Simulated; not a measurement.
# Simulated STM of Ni(221)

What would an STM show on Ni(221) at several biases?

Main program and level: unnamed code; plane-wave DFT, PBE-D3(BJ), built-in PAW, in the first sound run; inputs show where later runs differ.

Most raw output is cut from this account.

**1. The starting structure**

The cell holds 16 atoms: 16 Ni. Its edges and angles: a = 2.489 Å, b = 7.467 Å, c = 25.800 Å, α = 90.0°, β = 90.0°, γ = 90.0°. Vacuum lies along c.

Structure file:

```cif
data_structure
_symmetry_space_group_name_H-M 'P 1'
_symmetry_Int_Tables_number 1
_cell_length_a 2.4890
_cell_length_b 7.4670
_cell_length_c 25.8000
_cell_angle_alpha 90.000
_cell_angle_beta 90.000
_cell_angle_gamma 90.000
_cell_volume 479.51
loop_
_atom_site_label
_atom_site_type_symbol
_atom_site_fract_x
_atom_site_fract_y
_atom_site_fract_z
_atom_site_occupancy
Ni1 Ni 0.50000 0.83333 0.32946 1
Ni2 Ni 0.00000 0.11111 0.35220 1
Ni3 Ni 0.50000 0.38889 0.37494 1
Ni4 Ni 0.00000 0.66667 0.39767 1
Ni5 Ni 0.50000 0.94444 0.42041 1
Ni6 Ni 0.00000 0.22222 0.44315 1
Ni7 Ni 0.50000 0.50000 0.46589 1
Ni8 Ni 0.00000 0.77778 0.48863 1
Ni9 Ni 0.50000 0.05556 0.51137 1
Ni10 Ni 0.00000 0.33333 0.53411 1
Ni11 Ni 0.50000 0.61111 0.55685 1
Ni12 Ni 0.00000 0.88889 0.57959 1
Ni13 Ni 0.50000 0.16667 0.60233 1
Ni14 Ni 0.00000 0.44444 0.62506 1
Ni15 Ni 0.50000 0.72222 0.64780 1
Ni16 Ni 0.00000 0.00000 0.67054 1
```

**2. Relaxation**

The structure is relaxed first, because levels and dipoles at a surface follow the positions of the outer atoms.

input.yaml reads:

```yaml
crystal:
  lattice:
    - [2.48901587, 0.0, 0.0]
    - [0.0, 7.46704761, 0.0]
    - [0.0, 0.0, 25.8]
  atoms:
    - { symbol: Ni, position: [0.5, 0.83333333, 0.3294573643], spin: 0.7 }
    - { symbol: Ni, position: [0.0, 0.11111111, 0.3521963824], spin: 0.7 }
    - { symbol: Ni, position: [0.5, 0.38888889, 0.3749354005], spin: 0.7 }
    - { symbol: Ni, position: [0.0, 0.66666667, 0.3976744186], spin: 0.7 }
    - { symbol: Ni, position: [0.5, 0.94444444, 0.4204134367], spin: 0.7 }
    - { symbol: Ni, position: [0.0, 0.22222222, 0.4431524548], spin: 0.7 }
    - { symbol: Ni, position: [0.5, 0.5, 0.4658914729], spin: 0.7 }
    - { symbol: Ni, position: [0.0, 0.77777778, 0.488630491], spin: 0.7 }
    - { symbol: Ni, position: [0.5, 0.05555556, 0.511369509], spin: 0.7 }
    - { symbol: Ni, position: [0.0, 0.33333333, 0.5341085271], spin: 0.7 }
    - { symbol: Ni, position: [0.5, 0.61111111, 0.5568475452], spin: 0.7 }
    - { symbol: Ni, position: [0.0, 0.88888889, 0.5795865633], spin: 0.7 }
    - { symbol: Ni, position: [0.5, 0.16666667, 0.6023255814], spin: 0.7 }
    - { symbol: Ni, position: [0.0, 0.44444444, 0.6250645995], spin: 0.7 }
    - { symbol: Ni, position: [0.5, 0.72222222, 0.6478036176], spin: 0.7 }
    - { symbol: Ni, position: [0.0, 0.0, 0.6705426357], spin: 0.7 }
magnetization:
  spin_polarized: true
kpoints:
  mp_grid: { grid: [11, 4, 1] }
hamiltonian:
  xc: pbe
  dispersion: d3bj
scf:
  occupations: { method: fermi_dirac, width: 0.1 }
  convergence: { dr2_threshold: 1.0e-08 }
efield:
  axis: 3
  dipole_correction: true
  ramp_position: 0.97
  ramp_width: 0.06
relax:
  f_tol: 0.015
  max_steps: 90
  constraints: [{ sites: [0, 1, 2, 3, 4] }]
output:
  write_potential: true
  write_density: true
  volumetric_format: npy
```

Command:

```
> dft run input.yaml --threads 4 --pin off --max-ram 12288MiB --backend cpu --events-out ev --progress --plain --runs-dir out
```

Run time: 13 min. Hardware: 4 threads of AMD EPYC 7R13 (Zen 3), shared host; peak memory 3.3 GiB.

Step by step:

```tsv
step	energy less that of the first step (eV)	largest force component (eV/Å)
1	0.0000	0.7638
2	-0.0621	0.4601
3	-0.0945	0.0694
4	-0.0952	0.0143
```

Forces are held to the 2 operations that the run works with; a distortion that breaks them can't arise in this run.

The atoms that moved most (Å):

```tsv
atom	dx	dy	dz	length
Ni16	0.000	-0.035	-0.209	0.212
Ni15	0.000	-0.005	-0.126	0.126
Ni12	0.000	0.011	-0.096	0.096
Ni14	0.000	0.007	-0.081	0.081
Ni11	0.000	-0.014	-0.071	0.072
Ni13	0.000	0.037	-0.055	0.067
Ni9	0.000	0.012	-0.061	0.062
Ni10	0.000	-0.005	-0.056	0.056
```

The relaxed structure:

```cif
data_structure
_symmetry_space_group_name_H-M 'P 1'
_symmetry_Int_Tables_number 1
_cell_length_a 2.4890
_cell_length_b 7.4670
_cell_length_c 25.8000
_cell_angle_alpha 90.000
_cell_angle_beta 90.000
_cell_angle_gamma 90.000
_cell_volume 479.51
loop_
_atom_site_label
_atom_site_type_symbol
_atom_site_fract_x
_atom_site_fract_y
_atom_site_fract_z
_atom_site_occupancy
Ni1 Ni 0.50000 0.83333 0.32946 1
Ni2 Ni 0.00000 0.11111 0.35220 1
Ni3 Ni 0.50000 0.38889 0.37494 1
Ni4 Ni 0.00000 0.66667 0.39767 1
Ni5 Ni 0.50000 0.94444 0.42041 1
Ni6 Ni 0.00000 0.22460 0.44203 1
Ni7 Ni 0.50000 0.50161 0.46459 1
Ni8 Ni 0.00000 0.77837 0.48759 1
Ni9 Ni 0.50000 0.05710 0.50900 1
Ni10 Ni 0.00000 0.33264 0.53194 1
Ni11 Ni 0.50000 0.60919 0.55411 1
Ni12 Ni 0.00000 0.89040 0.57588 1
Ni13 Ni 0.50000 0.17166 0.60019 1
Ni14 Ni 0.00000 0.44541 0.62194 1
Ni15 Ni 0.50000 0.72150 0.64292 1
Ni16 Ni 0.00000 0.99525 0.66243 1
```

This step gave:

* energy at zero smearing: -93436.1073 eV
* total moment: 10.58 μB
* work function, upper face: 4.746 eV
* work function, lower face: 4.723 eV
* dipole along the normal: -0.002358 e·Å
* step between the vacuum levels: 0.02297 eV

Site moment by atom:

```tsv
atom	site moment (μB)
Ni1	0.776
Ni2	0.737
Ni3	0.728
Ni4	0.648
Ni5	0.706
Ni6	0.689
Ni7	0.663
Ni8	0.662
Ni9	0.668
Ni10	0.660
Ni11	0.691
Ni12	0.706
Ni13	0.646
Ni14	0.727
Ni15	0.730
Ni16	0.765
```

The relaxation took 4 steps and lowered the energy by 0.095 eV; the largest force on the free atoms ends at 0.014 eV/Å.

The work function of the upper face is 4.75 eV.

**3. Images and spectra**

This step: plane-wave DFT, PBE-D3(BJ), built-in PAW; Tersoff-Hamann images.

In the Tersoff-Hamann model the current follows the density of the states between the Fermi level and the bias, at the tip's place. That density is a faint tail, so the mesh is dense, empty bands are added and converged tightly, and narrow windows give the spectrum.

input.yaml reads:

```yaml
crystal:
  lattice:
    - [2.48901587, 0.0, 0.0]
    - [0.0, 7.46704761, 0.0]
    - [0.0, 0.0, 25.8]
  atoms:
    - { symbol: Ni, position: [0.5, 0.83333333, 0.3294573643], spin: 0.7 }
    - { symbol: Ni, position: [0.0, 0.11111111, 0.3521963824], spin: 0.7 }
    - { symbol: Ni, position: [0.5, 0.38888889, 0.3749354005], spin: 0.7 }
    - { symbol: Ni, position: [0.0, 0.66666667, 0.3976744186], spin: 0.7 }
    - { symbol: Ni, position: [0.5, 0.94444444, 0.4204134367], spin: 0.7 }
    - { symbol: Ni, position: [0.0, 0.2245958531, 0.4420264318], spin: 0.7 }
    - { symbol: Ni, position: [0.5, 0.5016146319, 0.464592751], spin: 0.7 }
    - { symbol: Ni, position: [0.0, 0.7783679896, 0.4875887975], spin: 0.7 }
    - { symbol: Ni, position: [0.5, 0.057100579, 0.5090039881], spin: 0.7 }
    - { symbol: Ni, position: [0.0, 0.3326425659, 0.5319411398], spin: 0.7 }
    - { symbol: Ni, position: [0.5, 0.6091860512, 0.5541147233], spin: 0.7 }
    - { symbol: Ni, position: [0.0, 0.8904015521, 0.5758824742], spin: 0.7 }
    - { symbol: Ni, position: [0.5, 0.1716575906, 0.6001875459], spin: 0.7 }
    - { symbol: Ni, position: [0.0, 0.4454100078, 0.6219393864], spin: 0.7 }
    - { symbol: Ni, position: [0.5, 0.7214991118, 0.6429219664], spin: 0.7 }
    - { symbol: Ni, position: [0.0, -0.0047504674, 0.6624302086], spin: 0.7 }
magnetization:
  spin_polarized: true
kpoints:
  mp_grid: { grid: [24, 8, 1] }
hamiltonian:
  xc: pbe
  dispersion: d3bj
scf:
  occupations: { method: fermi_dirac, width: 0.05 }
  convergence: { dr2_threshold: 1.0e-09 }
  n_extra_bands: 31
efield:
  axis: 3
  dipole_correction: true
  ramp_position: 0.97
  ramp_width: 0.06
output:
  band_densities:
    - { e_range: [-0.05, 0] }
    - { e_range: [-0.4, 0] }
    - { e_range: [-1.2, 0] }
    - { e_range: [0, 0.05] }
    - { e_range: [0, 0.4] }
    - { e_range: [0, 1.2] }
    - { e_range: [-2.0, -1.8] }
    - { e_range: [-1.8, -1.6] }
    - { e_range: [-1.6, -1.4] }
    - { e_range: [-1.4, -1.2] }
    - { e_range: [-1.2, -1.0] }
    - { e_range: [-1.0, -0.8] }
    - { e_range: [-0.8, -0.6] }
    - { e_range: [-0.6, -0.4] }
    - { e_range: [-0.4, -0.2] }
    - { e_range: [-0.2, 0.0] }
    - { e_range: [0.0, 0.2] }
    - { e_range: [0.2, 0.4] }
    - { e_range: [0.4, 0.6] }
    - { e_range: [0.6, 0.8] }
    - { e_range: [0.8, 1.0] }
    - { e_range: [1.0, 1.2] }
    - { e_range: [1.2, 1.4] }
    - { e_range: [1.4, 1.6] }
    - { e_range: [1.6, 1.8] }
    - { e_range: [1.8, 2.0] }
  band_residual_tolerance: 0.0001
  dos: { projected: true, e_range: [-5, 4] }
  write_potential: true
  write_density: true
  volumetric_format: npy
```

Elapsed: 19 min, on 4 threads; peak memory 10 GiB; 76 min of CPU time.

This step gave:

| Item | Value |
| --- | --- |
| energy at zero smearing | -93436.1147 eV |
| total moment | 10.82 μB |
| work function, upper face | 4.738 eV |
| work function, lower face | 4.718 eV |
| dipole along the normal | -0.002080 e·Å |
| decay constant at -0.05 V | 1.180 Å⁻¹ |
| decay constant at -0.4 V | 1.192 Å⁻¹ |
| decay constant at -1.2 V | 1.235 Å⁻¹ |
| decay constant at +0.05 V | 1.179 Å⁻¹ |
| decay constant at +0.4 V | 1.147 Å⁻¹ |
| decay constant at +1.2 V | 1.067 Å⁻¹ |
| step between the vacuum levels | 0.02027 eV |

Tip height over the top atom over a1 and a2. Constant current at the density 2.109e-06 e/Å^3, sample bias +0.05 V, tip polarisation 0.4 along the up spin.

Ten even steps from '_' (3.05 Å) to '@' (3.73 Å):
```
@@@@@@@@@@@@@@@@@@@@@@@@@@@@@@@@@@@@
@@@@@@@@@@@@@@@@@@@@@@@@@@@@@@@@@@@@
@@@@@@@@@@@@@@@@@@@@@@@@@@@@@@@@@@@@
@@@@@@@@@@@@@@@@@@@@@@@@@@@@@@@@@@@@
@@@@@@@@@@@@@@@@@@@@@@@@@@@@@@@@@@@@
%%%%%%%%%%%%%%%%%%%%%%%%%%%%%%%%%%%%
####################################
####################################
************************************
++++++++++++++++++++++++++++++++++++
====================================
------------------------------------
::::::::::::::::::::::::::::::::::::
....................................
____________________________________
____________________________________
____________________________________
..........__________________........
::::::::::::::::::::::::::::::::::::
------------------------------------
++++++++++++++++++++++++++++++++++++
************************************
####################################
%%%%%%%%%%%%%%%%%%%%%%%%%%%%%%%%%%%%
@@@@@@@@@@@@@@@@@@@@@@@@@@@@@@@@@@@@
```
Columns: a1 from 0 to 0.944; rows upwards: a2 from 0 to 0.96.

Tip height over the top atom over a1 and a2. Constant current at the density 2.354e-05 e/Å^3, sample bias +0.4 V.

Ten even steps from '0' (2.96 Å) to '9' (3.79 Å):
```
999999999999999999
999999999999999999
999999988888999999
888888888888888888
777777777777777777
666666666666666666
555555555555555555
444444444444444444
333334444444443333
333333333333333333
222222222222222222
111111111111111111
000000000000000000
000000000000000000
000000000000000000
000000000000000000
111111111111111111
333333333333333333
444444444444444444
666666666666666666
777777777777777777
888888888888888888
999999999999999999
999999999999999999
999999999999999999
```
Columns: a1 from 0 to 0.944; rows upwards: a2 from 0 to 0.96.

Tip height over the top atom over a1 and a2. Constant current at the density 1.143e-04 e/Å^3, sample bias +1.2 V.

Ten even steps from '0' (2.94 Å) to '9' (3.79 Å):
```
999999999999999999
999999999999999999
999999999999999999
888888888888888888
888888888888888888
777777777777777777
666666666666666666
555555555555555555
444444444444444444
333333333333333333
222222222222222222
111111111111111111
000000000000000000
000000000000000000
000000000000000000
000000000000000000
111111111111111111
222222222222222222
444444444444444444
665555555555555556
777777777777777777
888888888888888888
999999999999999999
999999999999999999
999999999999999999
```
Columns: a1 from 0 to 0.944; rows upwards: a2 from 0 to 0.96.

Tip height over the top atom over a1 and a2. Constant current at the density 2.337e-06 e/Å^3, sample bias -0.05 V.

Ten even steps from '0' (2.76 Å) to '9' (3.80 Å):
```
999999999999999999
999999999999999999
999999999999999999
999999999999999999
888888888888888888
888888888888888888
777777777777777777
666666666666666666
555555555555555555
444444444444444444
333333333333333333
222222222222222222
111111111111111111
000000000000000000
000000000000000000
000000000000000000
111111111111111111
222222222222222222
444444444444444444
655555555555555555
777777777777777777
888888888888888888
999888888888888899
999999999999999999
999999999999999999
```
Columns: a1 from 0 to 0.944; rows upwards: a2 from 0 to 0.96.

Density over a1 and a2. Constant height 3.5 Å over the top atom, sample bias -1.2 V, tip polarisation 0.4 along the up spin.

Values in units of 1e-5 e/Å³, 12 rows by 16 columns, each cell a mean:
```
9.9 9.9 9.9 9.8 9.8 9.7 9.7 9.6 9.6 9.6 9.7 9.7 9.8 9.8 9.9 9.9
8.3 8.3 8.3 8.3 8.2 8.2 8.2 8.1 8.1 8.1 8.2 8.2 8.2 8.3 8.3 8.3
6.1 6.1 6.1 6.1 6.1 6.1 6.1 6.1 6.1 6.1 6.1 6.1 6.1 6.1 6.1 6.1
4.2 4.2 4.2 4.2 4.2 4.2 4.2 4.2 4.2 4.2 4.2 4.2 4.2 4.2 4.2 4.2
2.8 2.8 2.8 2.8 2.8 2.8 2.8 2.9 2.9 2.9 2.8 2.8 2.8 2.8 2.8 2.8
1.9 1.9 1.9 1.9 1.9 1.9 1.9 2.0 2.0 2.0 1.9 1.9 1.9 1.9 1.9 1.9
1.5 1.5 1.5 1.5 1.5 1.5 1.5 1.5 1.5 1.5 1.5 1.5 1.5 1.5 1.5 1.5
1.6 1.6 1.6 1.6 1.6 1.6 1.6 1.6 1.6 1.6 1.6 1.6 1.6 1.6 1.6 1.6
2.6 2.6 2.6 2.6 2.5 2.5 2.5 2.5 2.5 2.5 2.5 2.5 2.5 2.6 2.6 2.6
4.5 4.5 4.5 4.5 4.5 4.5 4.5 4.4 4.4 4.4 4.5 4.5 4.5 4.5 4.5 4.5
7.3 7.3 7.3 7.3 7.2 7.2 7.1 7.1 7.1 7.1 7.1 7.2 7.2 7.3 7.3 7.3
9.6 9.6 9.5 9.5 9.4 9.4 9.3 9.3 9.3 9.3 9.3 9.4 9.4 9.5 9.6 9.6
```
Columns: a1 from 0 to 0.944; rows upwards: a2 from 0 to 0.96.

Local density of states 4 A over the top atom against energy, zero at the Fermi level; values in e/(Å³ eV):

```tsv
energy (eV)	mean over the cell	over Ni (atom 16)
-1.90	2.4e-6	3.6e-6
-1.70	4.3e-6	6.5e-6
-1.50	5.1e-6	8.1e-6
-1.30	6.4e-6	1.0e-5
-1.10	1.1e-5	1.8e-5
-0.90	1.1e-5	1.9e-5
-0.70	1.3e-5	2.2e-5
-0.50	1.4e-5	2.7e-5
-0.30	1.3e-5	2.6e-5
-0.10	1.6e-5	2.8e-5
-0.03	1.4e-5	2.8e-5
0.03	1.3e-5	2.1e-5
0.10	1.8e-5	3.3e-5
0.30	2.0e-5	3.8e-5
0.50	2.6e-5	4.6e-5
0.70	3.5e-5	6.1e-5
0.90	5.7e-5	1.0e-4
1.10	4.2e-5	7.6e-5
1.30	6.3e-5	1.2e-4
1.50	6.4e-5	1.2e-4
1.70	7.9e-5	1.4e-4
1.90	4.4e-5	7.1e-5
```

The spin polarisation of the vacuum states at 4 A by energy, zero at the Fermi level:

```tsv
energy (eV)	mean over the cell	over Ni (atom 16)
-1.90	0.195	0.279
-1.70	0.433	0.435
-1.50	0.403	0.447
-1.30	0.260	0.306
-1.10	0.00325	0.222
-0.90	0.0113	0.166
-0.70	-0.0783	0.101
-0.50	0.0244	0.111
-0.30	-0.288	-0.284
-0.10	-0.463	-0.473
-0.03	-0.463	-0.452
0.03	0.0689	-0.101
0.10	-0.317	-0.416
0.30	-0.121	-0.272
0.50	0.239	0.179
0.70	0.381	0.424
0.90	-0.0372	0.0172
1.10	-0.182	-0.164
1.30	-0.157	-0.168
1.50	-0.0569	-0.123
1.70	-0.120	-0.136
1.90	0.0256	-0.0300
```

States from 0 to 1.2 eV. Planar mean of the window's density against height over the top atom:

```tsv
height over the top atom (Å)	planar mean of the window's density (e/Å³)
1.50	0.00598
1.75	0.00381
2.00	0.00238
2.25	0.00146
2.50	8.9e-4
2.75	5.4e-4
3.00	3.2e-4
3.25	1.9e-4
3.50	1.1e-4
3.75	6.7e-5
4.00	4.0e-5
4.25	2.3e-5
4.50	1.3e-5
4.75	7.8e-6
5.00	4.6e-6
5.25	2.7e-6
5.50	1.5e-6
5.75	9.0e-7
6.00	5.2e-7
6.25	3.1e-7
6.50	1.8e-7
6.75	1.1e-7
7.00	6.3e-8
```

Projected DOS per atom over height of the atomic layer and energy from the Fermi level. Layers: Ni Ni Ni Ni Ni Ni Ni Ni Ni Ni Ni Ni Ni Ni Ni Ni from below.

Ten even steps from '0' (0.10 states/eV) to '9' (3.99 states/eV), each cell a mean:
```
0000000000000000
0000000000000000
0000000000000000
0000000000000000
0000000000000000
0000000000000000
0000000000000000
0000000000000000
1111111111111111
5444444344444444
5443333223333445
9888777877777889
9776655555566779
8886556666556778
6765555555545676
5666666666656655
3445444444445444
2334444444444333
1223443333343221
1112333333342121
0011222222221110
0000111111110000
```
Columns: height of the atomic layer (Å) from 8.5 to 17.1 (not evenly spaced); rows upwards: energy from the Fermi level (eV) from -4.97 to 3.92.

Site moment by atom:

```tsv
atom	site moment (μB)
Ni1	0.778
Ni2	0.747
Ni3	0.741
Ni4	0.663
Ni5	0.728
Ni6	0.708
Ni7	0.687
Ni8	0.686
Ni9	0.695
Ni10	0.685
Ni11	0.710
Ni12	0.725
Ni13	0.662
Ni14	0.741
Ni15	0.741
Ni16	0.769
```

Spin density in the cb plane at fractional x = 0.000, with atoms of Ni within 0.2 Å of it.

Ten even steps from '0' (0.0 e/Å³) to '9' (2.2 e/Å³), each cell a mean:
```
00000000000000000000000011000264000000000000
00000000000000000000000385000000000000000000
00000000000000000000000374000000000000000000
00000000000000000362000010000000000000000000
00000000000000000483000000000000000000000000
00000000000330000110000000000000000000000000
00000000001771000000000000000000000000000000
00000000000220000000000000000000000000000000
00000000000000000000000000000000000000000000
00000000000000000000000000011000000000000000
00000000000000000000000000187100000000000000
00000000000000000000000000164100000000000000
00000000000000000000373000000000000000000000
00000000000000000000383000000000000000000000
00000000000000451000010000000000000000000000
00000000000001681000000000000000000000000000
00000001320000110000000000000000000000000000
00000002960000000000000000000000000000000000
00000001420000000000000000000011000000000000
00000000000000000000000000000296100000000000
```
Columns run along c (16.0 Å, from fractional 0.24 to 0.86 of the cell), rows up along b (7.5 Å). Atoms in or near the plane, at fractional coordinates: Ni at (0.35, 0.11), Ni at (0.40, 0.67), Ni at (0.44, 0.22), Ni at (0.49, 0.78), Ni at (0.53, 0.33), Ni at (0.58, 0.89), Ni at (0.62, 0.45), Ni at (0.66, 0.00).

(Part 1 of 2 ends here.)

[Logs are printed without paths, hosts, clocks, repeated set-up lines and the standing remarks that a program may print on its own settings, such as how far it seeks lower states.]

[Hosts, paths, dates, database ids (printed as entryN), source tags and the programs' standing remarks are cut or masked in the printed files.]
